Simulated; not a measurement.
# Magnetoresistance across the layers: Cu(100) / 4 Ni(100) / 1 Cu(100) / 4 Ni(100) / Cu(100), part 2 of 3

Wanted: ballistic GMR of Cu(100) / 4 Ni(100) / 1 Cu(100) / 4 Ni(100) / Cu(100) and its neighbours in thickness.

unnamed code; plane-wave DFT, PBE, PAW files, collinear spin; ballistic transport by layer matching (Landauer), zero bias; PAW set soft_1.

So far, lead conductance per cell (G₀): step 2 (parallel, 1-layer spacer) 0.913. Also absolute magnetization (μB): step 2 5.13.

## (3) Antiparallel, 1-layer spacer, alignment antiparallel

The second film's moments are reversed.

input.yaml reads:

```yaml
crystal:
  lattice:
    - [2.5561627297, 0.0, 0.0]
    - [0.0, 2.5561627297, 0.0]
    - [0.0, 0.0, 35.0853145814]
  atoms:
    - { symbol: Cu, position: [0.0, 0.0, 0.0257583553] }
    - { symbol: Cu, position: [0.5, 0.5, 0.077275066] }
    - { symbol: Cu, position: [0.0, 0.0, 0.1287917767] }
    - { symbol: Cu, position: [0.5, 0.5, 0.1803084873] }
    - { symbol: Cu, position: [0.0, 0.0, 0.231825198] }
    - { symbol: Ni, position: [0.5, 0.5, 0.2814460203], spin: 1.0 }
    - { symbol: Ni, position: [0.0, 0.0, 0.3291709543], spin: 1.0 }
    - { symbol: Ni, position: [0.5, 0.5, 0.3768958883], spin: 1.0 }
    - { symbol: Ni, position: [0.0, 0.0, 0.4246208223], spin: 1.0 }
    - { symbol: Cu, position: [0.5, 0.5, 0.4742416447] }
    - { symbol: Ni, position: [0.0, 0.0, 0.523862467], spin: -1.0 }
    - { symbol: Ni, position: [0.5, 0.5, 0.571587401], spin: -1.0 }
    - { symbol: Ni, position: [0.0, 0.0, 0.619312335], spin: -1.0 }
    - { symbol: Ni, position: [0.5, 0.5, 0.667037269], spin: -1.0 }
    - { symbol: Cu, position: [0.0, 0.0, 0.7166580913] }
    - { symbol: Cu, position: [0.5, 0.5, 0.768174802] }
    - { symbol: Cu, position: [0.0, 0.0, 0.8196915127] }
    - { symbol: Cu, position: [0.5, 0.5, 0.8712082233] }
    - { symbol: Cu, position: [0.0, 0.0, 0.922724934] }
    - { symbol: Cu, position: [0.5, 0.5, 0.9742416447] }
magnetization:
  spin_polarized: true
kpoints:
  mp_grid: { grid: [16, 16, 1] }
hamiltonian:
  xc: pbe
  pseudopotentials: { kind: paw, paw: { folder: soft_1 } }
scf:
  occupations: { method: fermi_dirac, width: 0.05 }
output:
  transmission:
    leads: [[0, 1]]
    kmesh: [24, 24]
    e_range: [-0.27, 0.27]
    de: 0.036
  write_potential: true
  write_density: true
  volumetric_format: npy
  elf: true
```

Command:

```bash
dft run input.yaml --threads 8 --pin off --max-ram 15360MiB --backend cpu --events-out ev --progress --plain --runs-dir out
```

Numbers of over 12 decimals in the logs are rounded to 6 here.

The program printed:

```text
[...]
Crystal: 20 atoms, lattice volume = 229.246 Å³
Basis set: ecut = 420 eV, 4497 PW (Γ)
Bands: 228, of which v1, the nominal top of the filled ones, is band 186 counted from 1 (185 counted from 0)
Symmetry: 8 space group operations
[...]
k-points: 45 of 256
[...]
Starting moments: Σ|m| = 8 μB on 8 of 20 sites
Starting magnetic order: antiferromagnet; an inversion exchanges its spin sublattices: spin-degenerate at every k-point
[...]
SCF iter   1: F=—  HF=-126223.477973 eV  |F-HF|=—  |Δ(HF+E_count)|=         —  Δρ=1.94e-1 (↑1.94e-1 ↓1.94e-1)  dr2=1.93e3  dr2_m=1.27e1  M=-0.000 μB ∫|m|=1.029 μB  β_m=0.30  ethr=3.10e-3  ⟨swp⟩=4.4  Hψ=61955  notcnv=0  defer=770
[...]
SCF iter  25: F=-126219.836187 eV  HF=-126219.836187 eV  |F-HF|=7.87e-8  |Δ(HF+E_count)|=   5.75e-9  Δρ=2.40e-6 (↑2.40e-6 ↓2.37e-6)  dr2=7.11e-8  dr2_m=1.67e-9  M=-0.000 μB ∫|m|=5.075 μB  ethr=2.12e-11  ⟨swp⟩=8.0  Hψ=94891  notcnv=0
SCF 1 converged in 25 iterations: F = -126219.836187 eV  dr2 = 7.11e-8
[...]
transmission: 933 of 9282 steps passed
transmission: 1863 of 9282 steps passed
[...]
transmission: 9282 of 9282 steps passed
SCF converged after 25 iterations
Magnetization: -0.0000 μB (186.0000 up, 186.0000 down)
Absolute magnetization: 5.0882 μB (∫|ρ↑−ρ↓|, with the PAW one-centre terms)
[...]
Per-site moments (μB) at R_I (Å): [(3.797432430960368e-5, 1.054417), (-0.000457462, 1.054417), (-0.000155588, 1.054417), (-0.00481821, 1.054417), (-0.00350828, 1.035197), (0.458196, 1.016354), (0.672069, 1.016354), (0.683534, 1.016354), (0.516270, 1.016354), (-4.965117724979955e-9, 1.035197), (-0.516270, 1.016354), (-0.683534, 1.016354), (-0.672069, 1.016354), (-0.458196, 1.016354), (0.00350825, 1.035197), (0.00481821, 1.054417), (0.000155587, 1.054417), (0.000457461, 1.054417), (-3.7975971484212704e-5, 1.054417), (-4.383039851108653e-10, 1.054417)]
Free energy (F): -126219.836187 eV
[...]
Internal energy: -126219.701628 eV  (E = F + TS)
E sigma→0 (E₀):  -126219.768907 eV
Entropy (-TS):   -0.134559 eV (-6.728 meV/atom)
Fermi energy:    16.853478 eV
[...]
--- Band table (eV; the first three rows and the last of 90) ---
  k-point 0 ↑: bands = [... 182 lower, 16.1329, 16.2558, 16.2926, 16.3342, 16.3342, 16.3559, 16.4032, 16.5658, ... 38 higher]
  k-point 1 ↑: bands = [... 182 lower, 16.1902, 16.2067, 16.2765, 16.3088, 16.3141, 16.3390, 16.3823, 16.5358, ... 38 higher]
  k-point 2 ↑: bands = [... 182 lower, 16.1345, 16.1636, 16.2064, 16.3077, 16.3140, 16.3755, 16.3940, 16.6079, ... 38 higher]
  k-point 44 ↓: bands = [... 182 lower, 18.8466, 18.8466, 18.9096, 18.9096, 19.7703, 19.7703, 19.8120, 19.8120, ... 38 higher]
--- Transmission ---
  basis      : 61 plane waves across, 51 finite elements along
  points     : 91, standing for a mesh of 24 x 24
[...]
filled         : 11.7 meV under the level at which it is neutral
    channels       : 9.114583e-1 up, 9.114583e-1 down
[...]
slowest decay  : 0.0841 /Å at (0.4583, 0.3750)
  junction   : crystal 0 to crystal 0, -0.70 to 32.58 Å
    transmission   : 5.571286e-1 up, 5.571259e-1 down
[...]
resistance     : 5.8038e-4 Ω µm² beyond half of each lead's own
```

Run time: 5.8 min. Hardware: 8 threads of Intel Xeon Platinum 8375C at 2.90GHz (Ice Lake), shared host; peak memory 4.6 GiB.

This step gave:

| Item | Value |
| --- | --- |
| free energy | -126219.8362 eV |
| energy at zero smearing | -126219.7689 eV |
| Fermi energy | 16.85 eV |
| absolute magnetization | 5.088 μB |
| step of the lead's potential | 1.2 meV |
| estimated errors of the lead's conductance | 0, 4.6, 0.1 % (band edges, k-mesh, distance from neutral) |
| lead conductance per cell | 0.9125 G₀ |
| conductance of the junction | 6.65e14 S/m² |
| junction conductance per cell | 0.5605 G₀ |
| estimated errors of the junction's conductance | 0.1, 0, 6.6, 0.8, 0.1 % (energy step, band edges, k-mesh, leads' steps, distance from neutral) |
| area resistance that the stack adds (contact term taken off, spin by spin) | 0.5804 fΩ m² |

Per spin. Transmission, zone mean, T up = T down against energy, zero at the Fermi level:

```tsv
energy (eV)	transmission, zone mean, T up = T down
-0.270	0.449
-0.234	0.439
-0.198	0.439
-0.162	0.488
-0.126	0.535
-0.090	0.551
-0.054	0.576
-0.018	0.563
0.018	0.557
0.054	0.551
0.090	0.544
0.126	0.553
0.162	0.610
0.198	0.628
0.234	0.618
0.270	0.667
```

Transmission over k1 and k2. At -0.0180 eV from the Fermi level (the log's summary may quote the solved energy on the other side of it), spin up.

Ten even steps from '_' (0.000) to '@' (1.000):
```
________________________--______________________
______**::..::++@@==%%::::::%%==@@++::..::**____
____**%%%%@@--**==__--%%##%%--__==**--@@%%%%**__
____::%%%%%%@@@@@@@@__@@@@@@__@@@@@@@@%%%%%%::__
____..@@%%@@@@@@@@@@__@@@@@@__@@@@@@@@@@%%@@..__
____::--@@@@@@@@@@@@::@@@@@@::@@@@@@@@@@@@--::__
____++**@@@@@@@@@@@@##@@@@@@##@@@@@@@@@@@@**++__
____@@==@@@@@@@@@@@@@@@@%%@@@@@@@@@@@@@@@@==@@__
____==__@@@@@@@@@@@@@@==%%==@@@@@@@@@@@@@@__==__
____%%--____::##@@@@@@..@@..@@@@@@##::____--%%__
____::%%@@@@@@@@@@==..**@@**..==@@@@@@@@@@%%::__
__--::##@@@@@@@@%%%%@@@@@@@@@@%%%%@@@@@@@@##::--
____::%%@@@@@@@@@@==..**@@**..==@@@@@@@@@@%%::__
____%%--____::##@@@@@@..@@..@@@@@@##::____--%%__
____==__@@@@@@@@@@@@@@==%%==@@@@@@@@@@@@@@__==__
____@@==@@@@@@@@@@@@@@@@%%@@@@@@@@@@@@@@@@==@@__
____++**@@@@@@@@@@@@##@@@@@@##@@@@@@@@@@@@**++__
____::--@@@@@@@@@@@@::@@@@@@::@@@@@@@@@@@@--::__
____..@@%%@@@@@@@@@@__@@@@@@__@@@@@@@@@@%%@@..__
____::%%%%%%@@@@@@@@__@@@@@@__@@@@@@@@%%%%%%::__
____**%%%%@@--**==__--%%##%%--__==**--@@%%%%**__
______**::..::++@@==%%::::::%%==@@++::..::**____
________________________--______________________
________________________________________________
```
Columns: k1 (b1) from -0.5 to 0.458; rows upwards: k2 (b2) from -0.5 to 0.458.

Transmission over k1 and k2. At -0.0180 eV from the Fermi level (the log's summary may quote the solved energy on the other side of it), spin down.

Ten even steps from '_' (0.000) to '@' (1.000):
```
________________________--______________________
______**::..::++@@==%%::::::%%==@@++::..::**____
____**%%%%@@--**==__--%%##%%--__==**--@@%%%%**__
____::%%%%%%@@@@@@@@__@@@@@@__@@@@@@@@%%%%%%::__
____..@@%%@@@@@@@@@@__@@@@@@__@@@@@@@@@@%%@@..__
____::--@@@@@@@@@@@@::@@@@@@::@@@@@@@@@@@@--::__
____++**@@@@@@@@@@@@##@@@@@@##@@@@@@@@@@@@**++__
____@@==@@@@@@@@@@@@@@@@%%@@@@@@@@@@@@@@@@==@@__
____==__@@@@@@@@@@@@@@==%%==@@@@@@@@@@@@@@__==__
____%%--____::##@@@@@@..@@..@@@@@@##::____--%%__
____::%%@@@@@@@@@@==..**@@**..==@@@@@@@@@@%%::__
__--::##@@@@@@@@%%%%@@@@@@@@@@%%%%@@@@@@@@##::--
____::%%@@@@@@@@@@==..**@@**..==@@@@@@@@@@%%::__
____%%--____::##@@@@@@..@@..@@@@@@##::____--%%__
____==__@@@@@@@@@@@@@@==%%==@@@@@@@@@@@@@@__==__
____@@==@@@@@@@@@@@@@@@@%%@@@@@@@@@@@@@@@@==@@__
____++**@@@@@@@@@@@@##@@@@@@##@@@@@@@@@@@@**++__
____::--@@@@@@@@@@@@::@@@@@@::@@@@@@@@@@@@--::__
____..@@%%@@@@@@@@@@__@@@@@@__@@@@@@@@@@%%@@..__
____::%%%%%%@@@@@@@@__@@@@@@__@@@@@@@@%%%%%%::__
____**%%%%@@--**==__--%%##%%--__==**--@@%%%%**__
______**::..::++@@==%%::::::%%==@@++::..::**____
________________________--______________________
________________________________________________
```
Columns: k1 (b1) from -0.5 to 0.458; rows upwards: k2 (b2) from -0.5 to 0.458.

Spin density in the ca plane at fractional y = 0.000, with atoms of Cu and Ni within 0.2 Å of it.

Ten even steps from '0' (-2.3 e/Å³) to '9' (0.0 e/Å³), each cell a mean:
```
99999758999999846999999999999999999999999999
99999989999999989999999999999999999999999999
99999999999999999999999999999999999999999999
99999999999999999999999999999999999999999999
99999999999999999999999999999999999999999999
99999999999999999999999999999999999999999999
99999878999999867999999999999999999999999999
99999627999999704999999999999999999999999999
```
Columns run along c (16.0 Å, from fractional 0.46 to 0.92 of the cell), rows up along a (2.6 Å). Atoms in or near the plane, at fractional coordinates: Ni at (0.52, 0.00), Ni at (0.62, 0.00), Cu at (0.72, 0.00), Cu at (0.82, 0.00).

Electrostatic potential energy in the ca plane at fractional y = 0.000, with atoms of Cu and Ni within 0.2 Å of it. With pseudopotentials it is smooth inside the atoms' cores, unlike the true potential.

Ten even steps from '0' (-24 eV) to '9' (22 eV), each cell a mean:
```
00027999747846999747845899855874899864874799
30158999854447999854447999874445899974445899
76688989886678989886678988987668888987668898
88899888988889888998889988998889988898888988
87889888987788888987788988988788988888778988
52368999864458999864458999985446899985446899
00038999746647999846746899864754899964764799
00017999649956999749955899856984799855984799
```
Columns run along c (16.0 Å, from fractional 0.22 to 0.68 of the cell; values clipped at the 3rd and 97th percentile), rows up along a (2.6 Å). Atoms in or near the plane, at fractional coordinates: Cu at (0.23, 0.00), Ni at (0.33, 0.00), Ni at (0.42, 0.00), Ni at (0.52, 0.00), Ni at (0.62, 0.00).

Valence density in the ca plane at fractional y = 0.000, with atoms of Cu and Ni within 0.2 Å of it. It is the smooth field of the valence electrons, not physical close to the nuclei.

Ten steps, logarithmic in the rise over the least value, from '0' (0 e/Å³) to '9' (51 e/Å³), each cell a mean:
```
85100001588410000158841000037862000026873000
52000000255200000025520000014531000013541000
10000000011000000001100000001110000001110000
00000000000000000000000000000000000000000000
00000000000000000000000000000000000000000000
31000000133100000013310000012320000002321000
74100001477310000147740000026752000025762000
95100001699510000169951000038973000027984000
```
Columns run along c (16.0 Å, from fractional 0.03 to 0.48 of the cell), rows up along a (2.6 Å). Atoms in or near the plane, at fractional coordinates: Cu at (0.13, 0.00), Cu at (0.23, 0.00), Ni at (0.33, 0.00), Ni at (0.42, 0.00).

The conductance of the junction is 6.6e14 S/m², 14 % under the 7.7e14 S/m² of the last finished run.

## (4) Magnetoresistance, 1-layer spacer

This step: plane-wave DFT, PBE, PAW files, collinear spin; ballistic transport by layer matching (Landauer), zero bias; (parallel - antiparallel) / antiparallel conductance; PAW set soft_1.

This step gave:

```yaml
parallel: 7.74e14
antiparallel: 6.65e14
magnetoresistance: 16.53 %
```

Parallel films pass 0.774 and antiparallel ones 0.665×10¹⁵ S/m², a magnetoresistance of 17 %: one spin passes both films easily only when they are parallel.

## (5) Coupling energy, 1-layer spacer

This step: plane-wave DFT, PBE, PAW files, collinear spin; ballistic transport by layer matching (Landauer), zero bias; (E parallel - E antiparallel) / 2A, printed in mJ/m^2; PAW set soft_1.

Numbers from this step:

* E parallel less E antiparallel: 5.84e-4 eV
* coupling of the two films: 0.7159 mJ/m²

The antiparallel state lies lower, by 0.58 meV per cell, too little to trust at these settings.

## (6) Parallel, 2-layer spacer, spacer layers 2

The spacer grows to 2 layers, parallel moments first.

This step: plane-wave DFT, PBE, PAW files, collinear spin; ballistic transport by layer matching (Landauer), zero bias; PAW set soft_1.

System of this step: Cu(100) / 4 Ni(100) / 2 Cu(100) / 4 Ni(100) / Cu(100). The cell holds 20 atoms: 12 Cu and 8 Ni. Cell: a = 2.556 Å, b = 2.556 Å, c = 35.085 Å, α = 90.0°, β = 90.0°, γ = 90.0°. It derives from Cu and Ni. Regions: lead, 10 atoms (10 Cu); films, 10 atoms (8 Ni and 2 Cu). The structure is stacked along c, and the current runs across the ab planes.

input.yaml, as its differences from that of step 3:

```diff
@@ -16,7 +16,7 @@
     - { symbol: Cu, position: [0.5, 0.5, 0.4742416447] }
-    - { symbol: Ni, position: [0.0, 0.0, 0.523862467], spin: -1.0 }
-    - { symbol: Ni, position: [0.5, 0.5, 0.571587401], spin: -1.0 }
-    - { symbol: Ni, position: [0.0, 0.0, 0.619312335], spin: -1.0 }
-    - { symbol: Ni, position: [0.5, 0.5, 0.667037269], spin: -1.0 }
-    - { symbol: Cu, position: [0.0, 0.0, 0.7166580913] }
+    - { symbol: Cu, position: [0.0, 0.0, 0.5257583553] }
+    - { symbol: Ni, position: [0.5, 0.5, 0.5753791777], spin: 1.0 }
+    - { symbol: Ni, position: [0.0, 0.0, 0.6231041117], spin: 1.0 }
+    - { symbol: Ni, position: [0.5, 0.5, 0.6708290457], spin: 1.0 }
+    - { symbol: Ni, position: [0.0, 0.0, 0.7185539797], spin: 1.0 }
     - { symbol: Cu, position: [0.5, 0.5, 0.768174802] }
@@ -44,2 +44 @@
   volumetric_format: npy
-  elf: true
```

The program printed:

```text
[...]
Crystal: 20 atoms, lattice volume = 229.246 Å³
Basis set: ecut = 420 eV, 4497 PW (Γ)
Bands: 228, of which v1, the nominal top of the filled ones, is band 186 counted from 1 (185 counted from 0)
Symmetry: 16 space group operations
[...]
k-points: 45 of 256
[...]
Starting moments: Σ|m| = 8 μB on 8 of 20 sites
[...]
points     : 91, standing for a mesh of 24 x 24
[...]
filled         : 7.4 meV under the level at which it is neutral
    channels       : 9.114583e-1 up, 9.114583e-1 down
[...]
slowest decay  : 0.0811 /Å at (0.4583, 0.3750)
  junction   : crystal 0 to crystal 0, 0.70 to 33.98 Å
    transmission   : 7.723348e-1 up, 5.467498e-1 down
[...]
resistance     : 2.9661e-4 Ω µm² beyond half of each lead's own
[key lines of the parts left out:]
SCF converged after 27 iterations
Magnetization: 4.2183 μB (188.1091 up, 183.8909 down)
Free energy (F): -126219.870124 eV
Fermi energy:    16.853353 eV
```

The job ended after 3.7 min (8 threads; peak memory 4.5 GiB; 25 min of CPU time).

Numbers from this step:

| Quantity | Value |
| --- | --- |
| free energy | -126219.8701 eV |
| energy at zero smearing | -126219.8024 eV |
| magnetization | 4.218 μB |
| absolute magnetization | 5.005 μB |
| step of the lead's potential | 4.8 meV |
| estimated errors of the lead's conductance | 0, 4.5, 0.1 % (band edges, k-mesh, distance from neutral) |
| lead conductance per cell | 0.9130 G₀ |
| conductance of the junction | 7.59e14 S/m² |
| junction conductance per cell | 0.6404 G₀ |
| estimated errors of the junction's conductance | 0, 0, 4.1, 2.2, 0.1 % (energy step, band edges, k-mesh, leads' steps, distance from neutral) |
| area resistance that the stack adds (contact term taken off, spin by spin) | 0.2966 fΩ m² |

Per spin. The transmission, zone mean by energy, zero at the Fermi level:

```tsv
energy (eV)	T up	T down
-0.270	0.682	0.405
-0.234	0.685	0.453
-0.198	0.684	0.451
-0.162	0.703	0.511
-0.126	0.723	0.524
-0.090	0.739	0.513
-0.054	0.749	0.516
-0.018	0.755	0.517
0.018	0.772	0.547
0.054	0.765	0.524
0.090	0.769	0.488
0.126	0.780	0.485
0.162	0.785	0.543
0.198	0.774	0.592
0.234	0.792	0.559
0.270	0.791	0.669
```

The conductance of the junction is 7.6e14 S/m², 14 % over the 6.6e14 S/m² of the last finished run.

## (7) Antiparallel, 2-layer spacer, spacer layers 2, alignment antiparallel

The second film's moments are reversed.

input.yaml, as its differences from that of step 6:

```diff
@@ -17,6 +17,6 @@
     - { symbol: Cu, position: [0.0, 0.0, 0.5257583553] }
-    - { symbol: Ni, position: [0.5, 0.5, 0.5753791777], spin: 1.0 }
-    - { symbol: Ni, position: [0.0, 0.0, 0.6231041117], spin: 1.0 }
-    - { symbol: Ni, position: [0.5, 0.5, 0.6708290457], spin: 1.0 }
-    - { symbol: Ni, position: [0.0, 0.0, 0.7185539797], spin: 1.0 }
+    - { symbol: Ni, position: [0.5, 0.5, 0.5753791777], spin: -1.0 }
+    - { symbol: Ni, position: [0.0, 0.0, 0.6231041117], spin: -1.0 }
+    - { symbol: Ni, position: [0.5, 0.5, 0.6708290457], spin: -1.0 }
+    - { symbol: Ni, position: [0.0, 0.0, 0.7185539797], spin: -1.0 }
     - { symbol: Cu, position: [0.5, 0.5, 0.768174802] }
```

The program printed:

```text
[...]
Crystal: 20 atoms, lattice volume = 229.246 Å³
Basis set: ecut = 420 eV, 4497 PW (Γ)
Bands: 228, of which v1, the nominal top of the filled ones, is band 186 counted from 1 (185 counted from 0)
Symmetry: 8 space group operations
[...]
k-points: 45 of 256
[...]
Starting moments: Σ|m| = 8 μB on 8 of 20 sites
[...]
points     : 91, standing for a mesh of 24 x 24
[...]
filled         : 5.1 meV under the level at which it is neutral
    channels       : 9.114583e-1 up, 9.114583e-1 down
[...]
slowest decay  : 0.0803 /Å at (0.4583, 0.3750)
  junction   : crystal 0 to crystal 0, 0.70 to 33.98 Å
    transmission   : 5.700325e-1 up, 5.700282e-1 down
[...]
resistance     : 5.9298e-4 Ω µm² beyond half of each lead's own
[key lines of the parts left out:]
SCF converged after 29 iterations
Magnetization: 0.0000 μB (186.0000 up, 186.0000 down)
Free energy (F): -126219.870660 eV
Fermi energy:    16.854002 eV
```

The job ended after 5.4 min (8 threads; peak memory 4.6 GiB).

Numbers from this step:

```
free energy                                                                : -126219.8707 eV
energy at zero smearing                                                    : -126219.8046 eV
absolute magnetization                                                     : 4.962 μB
step of the lead's potential                                               : 4.4 meV
lead conductance per cell                                                  : 0.9131 G₀
conductance of the junction                                                : 6.59e14 S/m²
junction conductance per cell                                              : 0.5561 G₀
estimated errors of the junction's conductance                             : 0.1, 0, 6.9, 2.9, 0 % (energy step, band edges, k-mesh, leads' steps, distance from neutral)
area resistance that the stack adds (contact term taken off, spin by spin) : 0.5930 fΩ m²
```

Per spin. Transmission, zone mean, T up = T down against energy, zero at the Fermi level:

```tsv
energy (eV)	transmission, zone mean, T up = T down
-0.270	0.427
-0.234	0.444
-0.198	0.461
-0.162	0.474
-0.126	0.541
-0.090	0.540
-0.054	0.552
-0.018	0.546
0.018	0.570
0.054	0.552
0.090	0.540
0.126	0.568
0.162	0.606
0.198	0.617
0.234	0.594
0.270	0.684
```

The conductance of the junction is 6.6e14 S/m², 13 % under the 7.6e14 S/m² of the last finished run.

## (8) Magnetoresistance, 2-layer spacer

This step: plane-wave DFT, PBE, PAW files, collinear spin; ballistic transport by layer matching (Landauer), zero bias; (parallel - antiparallel) / antiparallel conductance; PAW set soft_1.

This step gave:

* parallel: 7.59e14
* antiparallel: 6.59e14
* magnetoresistance: 15.16 %

Parallel films pass 0.759 and antiparallel ones 0.659×10¹⁵ S/m², a magnetoresistance of 15 %: one spin passes both films easily only when they are parallel.

## (9) Coupling energy, 2-layer spacer

This step: plane-wave DFT, PBE, PAW files, collinear spin; ballistic transport by layer matching (Landauer), zero bias; (E parallel - E antiparallel) / 2A, printed in mJ/m^2; PAW set soft_1.

This step gave:

```yaml
e_parallel_less_e_antiparallel: 0.002214 eV
coupling_of_the_two_films: 2.715 mJ/m²
```

The antiparallel state lies lower, by 2.2 meV per cell.

[end of part 2 of 3]

[Logs are printed without paths, hosts, clocks, repeated set-up lines and the standing remarks that a program may print on its own settings, such as how far it seeks lower states.]

[Hosts, paths, dates, database ids (printed as entryN), source tags and the programs' standing remarks are cut or masked in the printed files.]
